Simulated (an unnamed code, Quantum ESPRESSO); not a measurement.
# Hf2CO2 MXene, 1 layer: capacitance across a vacuum gap, part 2 of 6

How does the Fermi level of Hf2CO2 MXene, 1 layer move as charge is added against a counter-electrode?

Quantum ESPRESSO 7.5; plane-wave DFT, PBE, GBRV ultrasoft pseudopotentials; geometry by the unnamed code with PAW datasets.

So far: The starting structure; Relaxation with the unnamed code.

### Step 3. SCF with pw.x: charge -0.0281 e

ESM with bc3 puts vacuum below and a metal electrode at the cell's upper end, z = c/2, which holds the counter charge and sets the zero of potential. tot_charge counts missing electrons, so a negative value adds electrons. The energies and forces that the log prints for charged cells are not used here.

Level of this step: plane-wave DFT, PBE, GBRV ultrasoft pseudopotentials (Quantum ESPRESSO 7.5).

Input file q0.in:

```
&control
  prefix = 'q0'
  outdir = './out'
  pseudo_dir = './pseudo'
  calculation = 'scf'
  tprnfor = .true.
/
&system
  ibrav = 0
  nat = 5
  ntyp = 3
  ecutwfc = 40
  ecutrho = 200
  occupations = 'smearing'
  smearing = 'fd'
  degauss = 0.004
  assume_isolated = 'esm'
  esm_bc = 'bc3'
  tot_charge = -0.0281
/
&electrons
  conv_thr = 1e-08
  mixing_beta = 0.4
  electron_maxstep = 120
  mixing_mode = 'local-TF'
/
ATOMIC_SPECIES
  O   15.9990  o_pbe_v1.2.uspp.F.UPF
  Hf  178.4900  hf_pbe_v1.uspp.F.UPF
  C   12.0110  c_pbe_v1.2.uspp.F.UPF
CELL_PARAMETERS angstrom
  3.27457451078961 -0.00000000000000 -0.00000000000000
  -1.63728725539481 2.83586471292881 -0.00000000000000
  -0.00000000000000 -0.00000000000000 20.95294679560000
ATOMIC_POSITIONS crystal
  O   0.333333333333 0.666666666667 0.032787300979
  Hf  0.666666666667 0.333333333333 0.077364144307
  C   -0.000000000000 -0.000000000000 0.143177796725
  Hf  0.333333333333 0.666666666667 0.208991888472
  O   0.666666666667 0.333333333333 0.253568602013
K_POINTS automatic
  24 24 1 0 0 0
```

The run is started by

```console
> OMP_NUM_THREADS=1 mpirun -n 4 pw.x -nk 4 -in q0.in > q0.out
```

The log of the run:

```text
Program PWSCF v.7.5 starts
[citation notice left out]

     Parallel version (MPI & OpenMP), running on       4 processor cores
     Number of MPI processes:                 4
     Threads/MPI process:                     1

     MPI processes distributed on     1 nodes
[...]
Current dimensions of program PWSCF are:
     Max number of different atomic species (ntypx) = 10
     Max number of k-points (npk) =  40000
     Max angular momentum in pseudopotentials (lmaxx) =  4
     Message from routine setup:
     using ibrav=0 with symmetry is DISCOURAGED, use correct ibrav instead

     K-points division:     npool     =       4
     Subspace diagonalization in iterative solution of the eigenvalue problem:
     a serial algorithm will be used

     G-vector sticks info
     --------------------
     sticks:   dense  smooth     PW     G-vecs:    dense   smooth      PW
     Sum         517     421    121                62567    44943    7529

     Using Slab Decomposition

     bravais-lattice index     =            0
     lattice parameter (alat)  =       6.1880  a.u.
     unit-cell volume          =    1313.0525 (a.u.)^3
     number of atoms/cell      =            5
     number of atomic types    =            3
     number of electrons       =        40.03
     number of Kohn-Sham states=           24
     kinetic-energy cutoff     =      40.0000  Ry
     charge density cutoff     =     200.0000  Ry
     scf convergence threshold =      1.0E-08
     mixing beta               =       0.4000
     number of iterations used =            8  local-TF  mixing
     Exchange-correlation= SLA  PW   PBE  PBE
                           (   1   4   3   4   0   0   0)

     Effective Screening Medium Method
     =================================
     Boundary Conditions: Vacuum-Slab-Metal
     total charge in unit cell        =  -0.0281
     grid points for fit at edges     =        4

     celldm(1)=   6.188049  celldm(2)=   0.000000  celldm(3)=   0.000000
     celldm(4)=   0.000000  celldm(5)=   0.000000  celldm(6)=   0.000000

     crystal axes: (cart. coord. in units of alat)
               a(1) = (   1.000000  -0.000000  -0.000000 )
               a(2) = (  -0.500000   0.866025  -0.000000 )
               a(3) = (  -0.000000  -0.000000   6.398678 )

     reciprocal axes: (cart. coord. in units 2 pi/alat)
               b(1) = (  1.000000  0.577350  0.000000 )
               b(2) = (  0.000000  1.154701  0.000000 )
               b(3) = (  0.000000  0.000000  0.156282 )

     PseudoPot. # 1 for O  read from file:
     ./pseudo/o_pbe_v1.2.uspp.F.UPF
     Pseudo is Ultrasoft + core correction, Zval =  6.0
     Generated by new atomic code, or converted to UPF format
     Using radial grid of  737 points,  5 beta functions with:
                l(1) =   0
                l(2) =   0
                l(3) =   1
                l(4) =   1
                l(5) =   2
     Q(r) pseudized with  8 coefficients,  rinner =    0.900   0.900   0.900
                                                       0.900   0.900

     PseudoPot. # 2 for Hf read from file:
     ./pseudo/hf_pbe_v1.uspp.F.UPF
     Pseudo is Ultrasoft + core correction, Zval = 12.0
     Generated by new atomic code, or converted to UPF format
     Using radial grid of  921 points,  8 beta functions with:
                l(1) =   0
                l(2) =   0
                l(3) =   0
                l(4) =   1
                l(5) =   1
                l(6) =   2
                l(7) =   2
                l(8) =   3
     Q(r) pseudized with  6 coefficients,  rinner =    1.200   1.200   1.200
                                                       1.200   1.200   1.200
                                                       1.200

     PseudoPot. # 3 for C  read from file:
     ./pseudo/c_pbe_v1.2.uspp.F.UPF
     Pseudo is Ultrasoft + core correction, Zval =  4.0
     Generated by new atomic code, or converted to UPF format
     Using radial grid of  721 points,  4 beta functions with:
                l(1) =   0
                l(2) =   0
                l(3) =   1
                l(4) =   1
     Q(r) pseudized with  8 coefficients,  rinner =    1.100   1.100   1.100

     atomic species   valence    mass     pseudopotential
     O                 6.00    15.99900     O ( 1.00)
     Hf               12.00   178.49000     Hf( 1.00)
     C                 4.00    12.01100     C ( 1.00)

      6 Sym. Ops. (no inversion) found

   Cartesian axes

     site n.     atom                  positions (alat units)
         1        O      tau(   1) = (  -0.0000000   0.5773503   0.2097954  )
         2        Hf     tau(   2) = (   0.5000000   0.2886751   0.4950282  )
         3        C      tau(   3) = (   0.0000000   0.0000000   0.9161486  )
         4        Hf     tau(   4) = (  -0.0000000   0.5773503   1.3372717  )
         5        O      tau(   5) = (   0.5000000   0.2886751   1.6225038  )

     number of k points=    61  Fermi-Dirac smearing, width (Ry)=  0.0040
                       cart. coord. in units 2pi/alat
        k(    1) = (   0.0000000   0.0000000   0.0000000), wk =   0.0034722
        k(    2) = (   0.0000000   0.0481125   0.0000000), wk =   0.0208333
        k(    3) = (   0.0000000   0.0962250   0.0000000), wk =   0.0208333
        k(    4) = (   0.0000000   0.1443376   0.0000000), wk =   0.0208333
        k(    5) = (   0.0000000   0.1924501   0.0000000), wk =   0.0208333
        k(    6) = (   0.0000000   0.2405626   0.0000000), wk =   0.0208333
        k(    7) = (   0.0000000   0.2886751   0.0000000), wk =   0.0208333
        k(    8) = (   0.0000000   0.3367877   0.0000000), wk =   0.0208333
        k(    9) = (   0.0000000   0.3849002   0.0000000), wk =   0.0208333
        k(   10) = (   0.0000000   0.4330127   0.0000000), wk =   0.0208333
[...]
k(   61) = (   0.3333333   0.5773503   0.0000000), wk =   0.0069444

     Dense  grid:    62567 G-vectors     FFT dimensions: (  27,  27, 180)

     Smooth grid:    44943 G-vectors     FFT dimensions: (  25,  25, 160)

     Check: negative core charge=   -0.000018

     Initial potential from superposition of free atoms

     starting charge      36.0000, renormalised to      40.0281

     negative rho (up, down):  2.347E-01 0.000E+00
     Starting wfcs are   38 randomized atomic wfcs

     Self-consistent Calculation

[...]
negative rho (up, down):  2.362E-01 0.000E+00

[...]
total energy              =    -394.58554417 Ry
     estimated scf accuracy    <       0.02201201 Ry

     iteration #  8     ecut=    40.00 Ry     beta= 0.40
[...]
c_bands:  1 eigenvalues not converged
     c_bands:  1 eigenvalues not converged
     c_bands:  1 eigenvalues not converged
     c_bands:  1 eigenvalues not converged
[...]
negative rho (up, down):  2.330E-01 0.000E+00

[...]
total energy              =    -394.57837893 Ry
     estimated scf accuracy    <       0.02345440 Ry

     iteration #  9     ecut=    40.00 Ry     beta= 0.40
[...]
negative rho (up, down):  2.284E-01 0.000E+00

[...]
total energy              =    -394.58443965 Ry
     estimated scf accuracy    <       0.01107493 Ry

     iteration # 10     ecut=    40.00 Ry     beta= 0.40
[...]
c_bands:  1 eigenvalues not converged
     c_bands:  1 eigenvalues not converged
[...]
negative rho (up, down):  2.344E-01 0.000E+00

[...]
total energy              =    -394.55573981 Ry
     estimated scf accuracy    <       0.13559061 Ry

     iteration # 11     ecut=    40.00 Ry     beta= 0.40
[...]
c_bands:  1 eigenvalues not converged
[...]
negative rho (up, down):  2.324E-01 0.000E+00

[...]
total energy              =    -394.58424696 Ry
     estimated scf accuracy    <       0.00458356 Ry

     iteration # 12     ecut=    40.00 Ry     beta= 0.40
[...]
c_bands:  1 eigenvalues not converged
     c_bands:  1 eigenvalues not converged
     c_bands:  2 eigenvalues not converged
[...]
negative rho (up, down):  2.286E-01 0.000E+00

[...]
total energy              =    -394.58958484 Ry
     estimated scf accuracy    <       0.02097258 Ry

     iteration # 13     ecut=    40.00 Ry     beta= 0.40
[...]
negative rho (up, down):  2.254E-01 0.000E+00

[...]
total energy              =    -394.58560993 Ry
     estimated scf accuracy    <       0.02170539 Ry

     iteration # 14     ecut=    40.00 Ry     beta= 0.40
[...]
negative rho (up, down):  2.274E-01 0.000E+00

[...]
total energy              =    -394.57941159 Ry
     estimated scf accuracy    <       0.01324402 Ry

[...]
iteration # 28     ecut=    40.00 Ry     beta= 0.40
[...]
negative rho (up, down):  2.245E-01 0.000E+00

[...]
total energy              =    -394.58223129 Ry
     estimated scf accuracy    <       0.00000125 Ry

     iteration # 29     ecut=    40.00 Ry     beta= 0.40
[...]
negative rho (up, down):  2.246E-01 0.000E+00

[...]
total energy              =    -394.58220542 Ry
     estimated scf accuracy    <       0.00000025 Ry

     iteration # 30     ecut=    40.00 Ry     beta= 0.40
[...]
negative rho (up, down):  2.246E-01 0.000E+00

[...]
total energy              =    -394.58219690 Ry
     estimated scf accuracy    <       0.00000055 Ry

     iteration # 31     ecut=    40.00 Ry     beta= 0.40
[...]
negative rho (up, down):  2.245E-01 0.000E+00

[...]
total energy              =    -394.58219034 Ry
     estimated scf accuracy    <       0.00000068 Ry

     iteration # 32     ecut=    40.00 Ry     beta= 0.40
[...]
negative rho (up, down):  2.245E-01 0.000E+00

[...]
total energy              =    -394.58219455 Ry
     estimated scf accuracy    <       0.00000008 Ry

     iteration # 33     ecut=    40.00 Ry     beta= 0.40
[...]
negative rho (up, down):  2.246E-01 0.000E+00

[...]
total energy              =    -394.58219442 Ry
     estimated scf accuracy    <       0.00000019 Ry

     iteration # 34     ecut=    40.00 Ry     beta= 0.40
[...]
negative rho (up, down):  2.246E-01 0.000E+00

[...]
total energy              =    -394.58219287 Ry
     estimated scf accuracy    <       0.00000002 Ry

     iteration # 35     ecut=    40.00 Ry     beta= 0.40
[...]
negative rho (up, down):  2.246E-01 0.000E+00

[...]
End of self-consistent calculation

          k = 0.0000 0.0000 0.0000 (  5635 PWs)   bands (ev):

   -64.6463 -64.5935 -33.5793 -33.2993 -33.1155 -33.1155 -33.0577 -33.0577
   -21.4919 -21.3342 -13.1438  -8.4992  -7.8615  -7.8615  -7.5127  -7.5127
    -7.1382  -4.3149  -2.8803  -2.8803  -0.5790  -0.5790  -0.2785   0.0622

          k = 0.0000 0.0481 0.0000 (  5631 PWs)   bands (ev):

   -64.6458 -64.5930 -33.5760 -33.3005 -33.1255 -33.1181 -33.0690 -33.0597
   -21.4802 -21.3242 -13.1427  -8.4883  -7.8651  -7.8452  -7.5370  -7.5012
    -7.1050  -4.2682  -3.0480  -2.9497  -0.5628  -0.4917  -0.2671   0.0955

          k = 0.0000 0.0962 0.0000 (  5631 PWs)   bands (ev):

   -64.6442 -64.5915 -33.5665 -33.3058 -33.1535 -33.1253 -33.1010 -33.0656
   -21.4467 -21.2955 -13.1374  -8.4613  -7.8687  -7.7979  -7.5930  -7.4681
    -7.0163  -4.1532  -3.4617  -3.1247  -0.6564  -0.2683  -0.1409   0.1962

          k = 0.0000 0.1443 0.0000 (  5613 PWs)   bands (ev):

   -64.6417 -64.5892 -33.5513 -33.3207 -33.1952 -33.1473 -33.1368 -33.0749
   -21.3958 -21.2512 -13.1216  -8.4358  -7.8585  -7.7244  -7.6379  -7.4172
    -6.8991  -4.0854  -3.9247  -3.3443  -0.8430   0.0169   0.0499   0.3536

          k = 0.0000 0.1925 0.0000 (  5591 PWs)   bands (ev):

   -64.6385 -64.5862 -33.5311 -33.3554 -33.2501 -33.1901 -33.1516 -33.0871
   -21.3339 -21.1961 -13.0870  -8.4342  -7.8239  -7.6326  -7.6280  -7.3542
    -6.7913  -4.5456  -3.9210  -3.5620  -1.0381   0.2506   0.3020   0.5423

          k = 0.0000 0.2406 0.0000 (  5601 PWs)   bands (ev):

   -64.6347 -64.5826 -33.5075 -33.4138 -33.3216 -33.2118 -33.1688 -33.1014
   -21.2682 -21.1358 -13.0255  -8.4606  -7.7707  -7.5445  -7.5326  -7.2858
    -6.7443  -5.0010  -3.9411  -3.7495  -1.2106   0.4577   0.5619   0.7636

[...]
the Fermi energy is    -1.8717 ev

!    total energy              =    -394.58219386 Ry
     estimated scf accuracy    <          9.7E-09 Ry
     smearing contrib. (-TS)   =      -0.00028912 Ry
     internal energy E=F+TS    =    -394.58190474 Ry

     The total energy is F=E-TS. E is the sum of the following terms:
     one-electron contribution =  -14917.51661008 Ry
     hartree contribution      =    7456.60898444 Ry
     xc contribution           =    -169.88543904 Ry
     ewald contribution        =    7236.21115995 Ry

     convergence has been achieved in  35 iterations

     negative rho (up, down):  2.246E-01 0.000E+00

     Forces acting on atoms (cartesian axes, Ry/au):

     atom    1 type  1   force =     0.00000000    0.00000000    0.00221760
     atom    2 type  2   force =     0.00000000    0.00000000   -0.00142118
     atom    3 type  3   force =     0.00000000    0.00000000    0.00377166
     atom    4 type  2   force =     0.00000000    0.00000000   -0.01151825
     atom    5 type  1   force =     0.00000000    0.00000000    0.00692385

     Total force =     0.014205     Total SCF correction =     0.000174

[...]
=------------------------------------------------------------------------------=
   JOB DONE.
=------------------------------------------------------------------------------=
[...]
```

This step gave:

```
Fermi energy                                                   : -1.872 eV
vacuum line at the lower end of the cell, over the Fermi level : 4.433 eV
slope of the potential above                                   : -0.5482 eV/Å
vacuum line at the upper end of the cell, over the Fermi level : 1.871 eV
```

The potential energy, planar mean oscillates, so the rows of the table below give means over windows of 1 Å about each position, cut where the curve ends. Its maxima inside the range that stand out by 2 % of the span (Å: eV): 2.4: -5.97, 3.5: -5.96, 6.8: 3.70. Its minima: 0.8: -11.8, 3.0: -8.30, 5.1: -11.9.

Electrostatic potential energy of an electron; zero at the Fermi level. The potential energy, planar mean by z; means over each step:

```
z (Å)  potential energy, planar mean (eV)
  -10                                4.43
   -9                                4.43
   -8                                4.43
   -7                                4.43
   -6                                4.43
   -5                                4.43
   -4                                4.43
   -3                                4.43
   -2                                4.43
   -1                                4.31
    0                               0.743
    1                               -9.95
    2                               -7.29
    3                               -7.13
    4                               -7.33
    5                               -10.0
    6                               0.462
    7                                3.63
    8                                3.22
    9                                2.68
   10                                2.17
```

The run needed 35 iterations to bring the estimated error under 1e-08 Ry.

Inside the slab this potential holds the local part of the pseudopotentials, which can be repulsive at the nuclei; only its value in the vacuum has a meaning of its own.

Gauss's law asks for a slope of 180.95 q/A = -0.548 eV/Å in the gap; the run gives -0.548.

### Step 4. SCF with pw.x: charge -0.0141 e

The charge is stepped; where the run before has converged, its density is the start.

q1.in is the input of step 3 with these lines changed:

```diff
@@ -1,3 +1,3 @@
 &control
-  prefix = 'q0'
+  prefix = 'q1'
   outdir = './out'
@@ -18,3 +18,3 @@
   esm_bc = 'bc3'
-  tot_charge = -0.0281
+  tot_charge = -0.0141
 /
@@ -25,2 +25,3 @@
   mixing_mode = 'local-TF'
+  startingpot = 'file'
 /
```

The run is started by

```console
> cp -r out/q0.save out/q1.save
> OMP_NUM_THREADS=1 mpirun -n 4 pw.x -nk 4 -in q1.in > q1.out
```

The log of the run:

```text
[banner, memory and clock lines left out]
Program PWSCF v.7.5 starts
[...]
Message from routine setup:
[...]
number of electrons       =        40.01
     number of Kohn-Sham states=           24
     kinetic-energy cutoff     =      40.0000  Ry
     charge density cutoff     =     200.0000  Ry
[...]
number of k points=    61  Fermi-Dirac smearing, width (Ry)=  0.0040
[...]
Dense  grid:    62567 G-vectors     FFT dimensions: (  27,  27, 180)
[...]
The initial density is read from file :
[...]
negative rho (up, down):  2.245E-01 0.000E+00
     Starting wfcs are   38 randomized atomic wfcs
[...]
negative rho (up, down):  2.245E-01 0.000E+00
[...]
estimated scf accuracy    <       0.00955358 Ry
[...]
negative rho (up, down):  2.249E-01 0.000E+00
[...]
estimated scf accuracy    <       0.00710829 Ry
[...]
negative rho (up, down):  2.247E-01 0.000E+00
[...]
estimated scf accuracy    <       0.00097285 Ry
[...]
negative rho (up, down):  2.245E-01 0.000E+00
[...]
estimated scf accuracy    <       0.00109613 Ry
[...]
negative rho (up, down):  2.244E-01 0.000E+00
[...]
estimated scf accuracy    <       0.00012537 Ry
[...]
negative rho (up, down):  2.244E-01 0.000E+00
[...]
estimated scf accuracy    <       0.00052985 Ry
[...]
negative rho (up, down):  2.244E-01 0.000E+00
[...]
estimated scf accuracy    <       0.00035601 Ry
[...]
negative rho (up, down):  2.244E-01 0.000E+00
[...]
estimated scf accuracy    <       0.00003843 Ry
[...]
negative rho (up, down):  2.244E-01 0.000E+00
[...]
estimated scf accuracy    <       0.00000769 Ry
[...]
negative rho (up, down):  2.244E-01 0.000E+00
[...]
estimated scf accuracy    <       0.00000921 Ry
[...]
negative rho (up, down):  2.245E-01 0.000E+00
[...]
estimated scf accuracy    <       0.00002371 Ry
[...]
negative rho (up, down):  2.245E-01 0.000E+00
[...]
estimated scf accuracy    <       0.00000930 Ry
[...]
negative rho (up, down):  2.246E-01 0.000E+00
[...]
estimated scf accuracy    <       0.00000082 Ry
[...]
negative rho (up, down):  2.245E-01 0.000E+00
[...]
estimated scf accuracy    <       0.00000360 Ry
[...]
negative rho (up, down):  2.245E-01 0.000E+00
[...]
estimated scf accuracy    <       0.00000406 Ry
[...]
negative rho (up, down):  2.245E-01 0.000E+00
[...]
estimated scf accuracy    <       0.00000092 Ry
[...]
negative rho (up, down):  2.246E-01 0.000E+00
[...]
estimated scf accuracy    <       0.00000060 Ry
[...]
negative rho (up, down):  2.246E-01 0.000E+00
[...]
estimated scf accuracy    <       0.00000012 Ry
[...]
negative rho (up, down):  2.246E-01 0.000E+00
[...]
estimated scf accuracy    <       0.00000017 Ry
[...]
negative rho (up, down):  2.246E-01 0.000E+00
[...]
estimated scf accuracy    <       0.00000017 Ry
[...]
negative rho (up, down):  2.246E-01 0.000E+00
[...]
the Fermi energy is    -3.1631 ev
!    total energy              =    -394.57958204 Ry
     estimated scf accuracy    <          6.1E-09 Ry
     smearing contrib. (-TS)   =      -0.00018276 Ry
     internal energy E=F+TS    =    -394.57939927 Ry
[...]
one-electron contribution =  -14913.85263129 Ry
     hartree contribution      =    7452.93873495 Ry
     xc contribution           =    -169.87666288 Ry
     ewald contribution        =    7236.21115995 Ry
     convergence has been achieved in  21 iterations
     negative rho (up, down):  2.246E-01 0.000E+00
[...]
Total force =     0.006572     Total SCF correction =     0.000191
[...]
```

Read from the output:

```
Fermi energy                                                   : -3.163 eV
vacuum line at the lower end of the cell, over the Fermi level : 4.454 eV
slope of the potential above                                   : -0.2751 eV/Å
vacuum line at the upper end of the cell, over the Fermi level : 3.163 eV
```

The electrode's potential over the Fermi level goes from 1.871 to 3.163 eV, the far face's from 4.433 to 4.454 eV.

[end of part 2 of 6]

[Logs are printed without paths, hosts, clocks, repeated set-up lines and the standing remarks that a program may print on its own settings, such as how far it seeks lower states.]

[Hosts, paths, dates, database ids (printed as entryN), source tags and the programs' standing remarks are cut or masked in the printed files.]

[Maps of the electrostatic potential energy from the unnamed code leave out the sawtooth potential of an applied field or a dipole correction, so their vacuum need not be flat; planar profiles and work functions include it.]
